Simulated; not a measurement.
**Offsets and T(E) for GaN/AlN**

Is the second crystal in GaN/AlN a barrier for electrons, for holes, or both? The lead is GaN zinc blende(111) and the layer set into it AlN zinc blende(111), on a common net of side 3.217 Å (+0.0 % and +3.4 % against typed lattice constants near PBE's). Layer spacings come from each crystal relaxed along the normal on that net, and the joins take bond lengths estimated from both crystals. The first steps treat the bulk crystals alone. A measured valence offset exists (0.60 eV, GaN higher) and is compared at the end.

Program: an electronic-structure code. Level of theory: PBE DFT, plane waves, PAW files, in the first sound run; inputs show where later runs differ. Results are calculated unless marked as measured.

## 1. The starting structure

It takes space group F-43m (No. 216, cubic). The conventional cell has a = 4.550 Å, b = 4.550 Å, c = 4.550 Å, α = 90.00°, β = 90.00°, γ = 90.00°. Nearest to Ga lie 4 N at 1.97 Å. Nearest to N lie 4 Ga at 1.97 Å. Farther neighbours and most contacts between anions are not listed.

## 2. Relaxing along the normal, strain -0.0001, crystal GaN zinc blende(111)

The crystal is held to the common net and relaxed along the normal.

File input.yaml:

```yaml
crystal:
  lattice:
    - [3.217, 0.0, 0.0]
    - [-1.6085, 2.786003724, 0.0]
    - [0.0, 0.0, 7.8814070448]
  atoms:
    - { symbol: Ga, position: [0.0, 0.0, 0.0] }
    - { symbol: "N", position: [0.0, 0.0, 0.25] }
    - { symbol: Ga, position: [0.3333333333, 0.6666666667, 0.3333333333] }
    - { symbol: "N", position: [0.3333333333, 0.6666666667, 0.5833333333] }
    - { symbol: Ga, position: [0.6666666667, 0.3333333333, 0.6666666667] }
    - { symbol: "N", position: [0.6666666667, 0.3333333333, 0.9166666667] }
kpoints:
  mp_grid: { grid: [8, 8, 4] }
scf:
  occupations: { method: fixed }
  max_iter: 120
hamiltonian:
  xc: pbe
output: {}
relax:
  f_tol: 0.01
  max_steps: 40
  cell: { fix: [a, b, angles] }
```

Command:

```console
dft run input.yaml --threads 4 --pin off --max-ram 10240MiB --backend cpu --events-out ev --progress --plain --runs-dir out
```

Numbers of over 12 decimals in the logs are rounded to 6 here.

The log of the run:

```text
Engine: dft, x86_64-unknown-linux-gnu
Pseudopotentials: kind: paw
Pseudopotential: Ga, paw, valence charge 13, recommended cutoff 420 eV (normal), Ga.paw
Pseudopotential: N, paw, valence charge 5, recommended cutoff 420 eV (normal), N.paw
Functional definition: PBE
  parameter kappa = 0.804
  parameter beta = 0.066725
  exchange = pbe_x(kappa = kappa, mu = beta*pi^2/3)
  correlation = pbe_c(beta = beta)
Crystal: 6 atoms, lattice volume = 70.638 Å³
Basis set: ecut = 420 eV, 1395 PW (Γ), exchange–correlation on 48×48×108 points (8 copies of the dense FFT grid, shifted against one another)
Bands: 33, of which v1, the nominal top of the filled ones, is band 27 counted from 1 (26 counted from 0)
Symmetry: 18 space group operations
Space group: R3m (ITA 160), of the structure as read, at distance tolerance 4.1e-5 Å
k-points: 35 of 256 (time reversal used)
Non-local potential: Ga, projectors of the file, l = 0: 2, l = 1: 2, l = 2: 3, l = 3: 1
Non-local potential: N, projectors of the file, l = 0: 2, l = 1: 2, l = 2: 1
PAW form: soft (Blöchl's): semilocal exchange-correlation on the pseudo side does not see the compensation charge
PAW one-centre angular grid: Ga, 590 points (default); XC on 64 Gauss nodes
PAW one-centre angular grid: N, 110 points (default); XC on 64 Gauss nodes
Initial density: superposition of atomic densities (neutral atoms: chi_scale 0, normalization atom), corrected by the library's trained network
Initial wavefunctions: pseudopotential atomic-orbital guess
Functional: x = pbe(κ = 0.804, μ = 0.219515), c = pbe(β = 0.066725)
SCF iter   1: F=—  HF=-12503.722164 eV  |F-HF|=—  |Δ(HF+E_count)|=         —  Δρ=6.66e-4  dr2=1.47e-4  ethr=1.77e-3  ⟨swp⟩=4.8  Hψ=3728  notcnv=0  defer=116
preconditioner: auto → Resta (q_TF=auto, 2.609 Å⁻¹)  ε∞=5.0  [insulator: Δε(μ)=1.531 eV  Ē_g=16.318 eV  n_scr=24 (ndim 8)  ℏωp=32.5 eV  f_vac=0.001  ε∞_Penn≈5.0]
SCF iter   2: F=—  HF=-12503.722842 eV  |F-HF|=—  |Δ(HF+E_count)|=   6.79e-4  Δρ=3.83e-4  dr2=4.19e-5  ethr=2.73e-7  ⟨swp⟩=2.9  Hψ=2644  notcnv=0  defer=135
SCF iter   3: F=—  HF=-12503.722986 eV  |F-HF|=—  |Δ(HF+E_count)|=   1.44e-4  Δρ=1.87e-4  dr2=1.16e-5  ethr=7.75e-8  ⟨swp⟩=2.0  Hψ=1832  notcnv=0  defer=20
automatic band count: iteration 3 solves 32 bands in place of 33: the levels show a gap, and the empty bands left out lie too high to hold charge; the band table lists the bands solved (type scf.n_extra_bands for more)
SCF iter   4: F=—  HF=-12503.723035 eV  |F-HF|=—  |Δ(HF+E_count)|=   4.88e-5  Δρ=4.48e-5  dr2=1.33e-6  ethr=2.14e-8  ⟨swp⟩=2.0  Hψ=2043  notcnv=0  defer=103
SCF iter   5: F=—  HF=-12503.723037 eV  |F-HF|=—  |Δ(HF+E_count)|=   1.62e-6  Δρ=1.64e-5  dr2=1.16e-7  ethr=2.46e-9  ⟨swp⟩=2.0  Hψ=1986  notcnv=0  defer=105
SCF iter   6: F=-12503.723037 eV  HF=-12503.723037 eV  |F-HF|=4.69e-9  |Δ(HF+E_count)|=   1.65e-7  Δρ=4.68e-6  dr2=1.50e-8  ethr=1.85e-10  ⟨swp⟩=4.0  Hψ=3757  notcnv=0
SCF 1 converged in 6 iterations: F = -12503.723037 eV  dr2 = 1.50e-8
  greatest PAW one-centre occupation: 0.995 electrons in one spin orbital (limit 2), on the Ga atom at site 4 (counted from 0), in its partial waves of l = 2
relax step   1: F+E_penalty+E_count = -12503.72303710 eV  Δ(F+E_penalty+E_count) = +0.000e0 eV  max|allowed force component| = 1.246e-3 eV/Å  Δτ_max = 0.0000 Å  P = -0.148 GPa  Ω = 70.638 Å³  fix = [a, b, alpha, beta, gamma]  reactions: a -0.125, b -0.125 GPa  (6 SCF iters, dr2 threshold 1.00e-7 eV, accepted)
Crystal: 6 atoms, lattice volume = 70.609 Å³
Initial density: handed on by an earlier stage of this run
Initial wavefunctions: those handed on with the density
iter 1 solved again at ethr=9.20e-9 eV; its pass at ethr=3.10e-3 eV (dr2=4.97e-6 eV) is discarded
SCF iter   1: F=—  HF=-12503.723127 eV  |F-HF|=—  |Δ(HF+E_count)|=         —  Δρ=9.43e-5  dr2=5.19e-6  ethr=9.20e-9  ⟨swp⟩=2.1  Hψ=4499  notcnv=0
automatic band count: iteration 1 solves 31 bands in place of 33: the levels show a gap, and the empty bands left out lie too high to hold charge; the band table lists the bands solved (type scf.n_extra_bands for more)
preconditioner: auto → Resta (q_TF=auto, 2.609 Å⁻¹)  ε∞=5.3  [insulator: Δε(μ)=1.537 eV  Ē_g=15.599 eV  n_scr=24 (ndim 8)  ℏωp=32.5 eV  f_vac=0.003  ε∞_Penn≈5.3]
SCF iter   2: F=—  HF=-12503.723147 eV  |F-HF|=—  |Δ(HF+E_count)|=   2.06e-5  Δρ=3.51e-5  dr2=4.56e-7  ethr=9.20e-9  ⟨swp⟩=2.0  Hψ=1401  notcnv=0
SCF iter   3: F=—  HF=-12503.723147 eV  |F-HF|=—  |Δ(HF+E_count)|=   4.55e-8  Δρ=1.54e-5  dr2=1.18e-7  ethr=1.74e-10  ⟨swp⟩=4.0  Hψ=3767  notcnv=0
SCF iter   4: F=-12503.723147 eV  HF=-12503.723147 eV  |F-HF|=5.78e-10  |Δ(HF+E_count)|=   8.08e-9  Δρ=2.73e-6  dr2=4.62e-9  ethr=1.74e-10  ⟨swp⟩=4.0  Hψ=3651  notcnv=0
SCF 2 converged in 4 iterations: F = -12503.723147 eV  dr2 = 4.62e-9
relax step   2: F+E_penalty+E_count = -12503.72314721 eV  Δ(F+E_penalty+E_count) = -1.101e-4 eV  max|allowed force component| = 2.046e-3 eV/Å  Δτ_max = 0.0002 Å  P = -0.076 GPa  Ω = 70.609 Å³  energy of the carried Pulay correction = +9.036e-5 eV  fix = [a, b, alpha, beta, gamma]  reactions: a -0.091, b -0.091 GPa  (4 SCF iters, dr2 threshold 9.37e-8 eV, accepted)
Initial wavefunctions: pseudopotential atomic-orbital guess (no wavefunctions were taken with the density)
iter 1 solved again at ethr=1.66e-8 eV; its pass at ethr=3.10e-3 eV (dr2=8.95e-6 eV) is discarded
SCF iter   1: F=—  HF=-12503.723063 eV  |F-HF|=—  |Δ(HF+E_count)|=         —  Δρ=3.73e-6  dr2=5.82e-9  ethr=1.66e-8  ⟨swp⟩=3.1  Hψ=6984  notcnv=0  defer=135
preconditioner: auto → Resta (q_TF=auto, 2.609 Å⁻¹)  ε∞=5.0  [insulator: Δε(μ)=1.536 eV  Ē_g=16.326 eV  n_scr=24 (ndim 8)  ℏωp=32.5 eV  f_vac=0.003  ε∞_Penn≈5.0]
SCF iter   2: F=—  HF=-12503.723087 eV  |F-HF|=—  |Δ(HF+E_count)|=   2.41e-5  Δρ=2.13e-6  dr2=2.21e-9  ethr=1.08e-11  ⟨swp⟩=2.7  Hψ=2115  notcnv=0  defer=55
SCF iter   3: F=—  HF=-12503.723087 eV  |F-HF|=—  |Δ(HF+E_count)|=   1.18e-9  Δρ=1.18e-6  dr2=7.98e-10  ethr=4.10e-12  ⟨swp⟩=2.3  Hψ=2061  notcnv=0  defer=55
SCF iter   4: F=-12503.723087 eV  HF=-12503.723087 eV  |F-HF|=1.64e-11  |Δ(HF+E_count)|=  9.06e-10  Δρ=2.78e-7  dr2=2.76e-11  ethr=1.00e-12  ⟨swp⟩=2.9  Hψ=4481  notcnv=0
SCF 3 converged in 4 iterations: F = -12503.723087 eV  dr2 = 2.76e-11
relax step   3: F+E_penalty+E_count = -12503.72308727 eV  Δ(F+E_penalty+E_count) = +5.995e-5 eV  max|allowed force component| = 2.029e-3 eV/Å  Δτ_max = 0.0000 Å  P = -0.078 GPa  Ω = 70.609 Å³  fix = [a, b, alpha, beta, gamma]  reactions: a -0.092, b -0.092 GPa  stress off target by 4.87e-2 GPa on what of the cell is left free  SCF on the basis re-selected at this cell (its energy is not comparable with the rows above)  (4 SCF iters)
basis re-selected at this cell: Δ(F+E_penalty+E_count) = +5.995e-5 eV, ΔP = -0.002 GPa vs the last step (what re-selecting the basis moved, of the pressure what is left beyond the Pulay correction that the steps carried, after the strain that the cell walked since its last selection, with what the two solves' SCF thresholds leave and, on support functions, any second-order correction that the steps lacked; it is no m [...]
SCF converged after 4 iterations
Free energy (F): -12503.723087 eV
Harris-Foulkes:  -12503.723087 eV  (|F-HF|=1.64e-11)
Internal energy: -12503.723087 eV  (E = F + TS)
E sigma→0 (E₀):  -12503.723087 eV
Fermi energy:    9.233075 eV
--- Per-component energies (eV) ---
  E_band       = -37.113130
  E_kinetic    = 737.952329
  E_local      = -5915.418322  (includes V_loc(G=0)·N_el)
  E_nonlocal   = 1422.688785
  E_hartree    = 2715.370455
  E_xc         = -385.197040
  E_vxc        = -400.807329  (∫ρ·V_xc dr)
  E_paw        = -6360.963702  (= ΣΔE_a)
  E_vpaw       = -1312.269544  (= ΣTr[D̂ρ^β])
  E_aug_tail   = 0.000095  (compensation charges beyond the density's cutoff)
  E_ewald      = -4718.155686
  E_smearing   = -0.000000  (= −TS)
  E_closure    = 0.000000  (closes the sum)
  Σ components = -12503.723087   (vs F -12503.723087, Δ=0.00e0)
--- Forces (eV/Å), atoms counted from 1 ---
  atom   1  Ga    -0.00000000    -0.00000000     0.00202834
  atom   2  N     -0.00000000     0.00000000    -0.00202869
  atom   3  Ga    -0.00000000    -0.00000000     0.00202834
  atom   4  N     -0.00000000     0.00000000    -0.00202869
  atom   5  Ga     0.00000000    -0.00000000     0.00202834
  atom   6  N     -0.00000000     0.00000000    -0.00202869
  max |Σ_I F_I| component: 1.04e-6 eV/Å
--- Stress (GPa, compression-positive) ---
       -0.092186      -0.000000       0.000000
       -0.000000      -0.092186       0.000000
        0.000000       0.000000      -0.048671
  P = ⅓ Tr σ = -0.0777 GPa (-0.777 kbar)
--- Relaxed structure (2 steps of the walk, 2 accepted, 1 SCFs on fresh bases) ---
  F+E_penalty+E_count = -12503.72308727 eV   max|allowed force component| = 2.029e-3 eV/Å   (the final SCF, on the basis selected at the relaxed cell)
  cell:  # Å, volume = 70.6088 Å³
    - [3.217000, 0, 0]
    - [-1.608500, 2.786004, 0]
    - [0, 0, 7.878188]
  atoms:
    - { symbol: Ga, position: [0, 0, -2.3200611480276222e-5] }
    - { symbol: N, position: [0, 0, 0.250023] }
    - { symbol: Ga, position: [0.333333, 0.666667, 0.333310] }
    - { symbol: N, position: [0.333333, 0.666667, 0.583357] }
    - { symbol: Ga, position: [0.666667, 0.333333, 0.666643] }
    - { symbol: N, position: [0.666667, 0.333333, 0.916690] }
```

Elapsed: 2.8 s, on 4 threads of Intel Xeon Platinum 8488C (Sapphire Rapids), shared host; peak memory 0.45 GiB; 10 s of CPU time.

Little changed from the start: no atom moved by 0.005 Å and no cell edge by 0.1 %.

This step gave:

| Quantity | Value |
| --- | --- |
| free energy | -12503.7231 eV |
| Fermi energy | 9.233 eV |
| pressure | -0.07768 GPa |

## 3. Band edges, strain -0.0001, crystal GaN zinc blende(111)

The band edges of this cell are searched, off the mesh as well.

File input.yaml:

```yaml
crystal:
  lattice:
    - [3.217, 0.0, 0.0]
    - [-1.6085, 2.786003724, 0.0]
    - [0.0, 0.0, 7.8781877514]
  atoms:
    - { symbol: Ga, position: [0.0, 0.0, -2.32006e-05] }
    - { symbol: "N", position: [0.0, 0.0, 0.2500232006] }
    - { symbol: Ga, position: [0.3333333333, 0.6666666667, 0.3333101327] }
    - { symbol: "N", position: [0.3333333333, 0.6666666667, 0.5833565339] }
    - { symbol: Ga, position: [0.6666666667, 0.3333333333, 0.6666434661] }
    - { symbol: "N", position: [0.6666666667, 0.3333333333, 0.9166898673] }
kpoints:
  mp_grid: { grid: [12, 12, 4] }
  band_path: { path: [VBM, CBM], npoints: 24 }
scf:
  occupations: { method: fixed }
  max_iter: 120
hamiltonian:
  xc: pbe
output:
  eigenvalues: true
checkpoint:
  write: GaN.run
  compress: false
  write_wavefunctions: false
```

The log of the run:

```text
[...]
Crystal: 6 atoms, lattice volume = 70.609 Å³
Basis set: ecut = 420 eV, 1395 PW (Γ)
Bands: 33, of which v1, the nominal top of the filled ones, is band 27 counted from 1 (26 counted from 0)
Symmetry: 18 space group operations
[...]
k-points: 69 of 576 (time reversal used)
[...]
SCF iter   1: F=—  HF=-12503.723374 eV  |F-HF|=—  |Δ(HF+E_count)|=         —  Δρ=6.76e-4  dr2=1.59e-4  ethr=1.77e-3  ⟨swp⟩=4.9  Hψ=7329  notcnv=0  defer=213
[...]
SCF iter   6: F=-12503.724211 eV  HF=-12503.724211 eV  |F-HF|=6.34e-9  |Δ(HF+E_count)|=   1.77e-7  Δρ=4.80e-6  dr2=1.58e-8  ethr=1.85e-10  ⟨swp⟩=7.4  Hψ=6607  notcnv=0
SCF 1 converged in 6 iterations: F = -12503.724211 eV  dr2 = 1.58e-8
[...]
NSCF: frozen V_eff on 34 k-points
[...]
SCF converged after 6 iterations
Free energy (F): -12503.724211 eV
[...]
Internal energy: -12503.724211 eV  (E = F + TS)
E sigma→0 (E₀):  -12503.724211 eV
Fermi energy:    9.232817 eV
[...]
--- Band table (eV; the first three rows and the last of 69) ---
  k-point 0: bands = [... 23 lower, 8.5048, 9.2307, 9.2307, 9.2328, 10.7694, 13.5096, 13.5096, 17.7195, ... 2 higher]
  k-point 1: bands = [... 23 lower, 8.7278, 8.7278, 9.1581, 9.1581, 11.4544, 13.1169, 13.6495, 17.7717, ... 2 higher]
  k-point 2: bands = [... 23 lower, 8.9686, 8.9686, 8.9686, 8.9686, 12.3989, 12.3989, 13.6766, 17.8128, ... 2 higher]
  k-point 68: bands = [... 23 lower, 5.6266, 6.9466, 6.9466, 6.9466, 15.6935, 15.6935, 15.6935, 16.5105, ... 2 higher]
```

Run time: 4.7 s. Hardware: 4 threads; peak memory 0.47 GiB.

This step gave:

- free energy: -12503.7242 eV
- gap on the k-mesh: 1.537 eV
- gap on path: 1.537 eV, by band count; negative where bands overlap
- edge places on path: 0, 0 1/A along the path

Levels at VBM (eV): -5.26, -5.26, -0.73, -0.73, -0.73, -0.73, 0.00, 0.00, 0.00, 1.54, 4.28, 4.28.

The searched edges give 1.54 eV, as on the mesh.

(Continued in part 2 of 5.)

[Logs are printed without paths, hosts, clocks, repeated set-up lines and the standing remarks that a program may print on its own settings, such as how far it seeks lower states.]

[Hosts, paths, dates, database ids (printed as entryN), source tags and the programs' standing remarks are cut or masked in the printed files.]
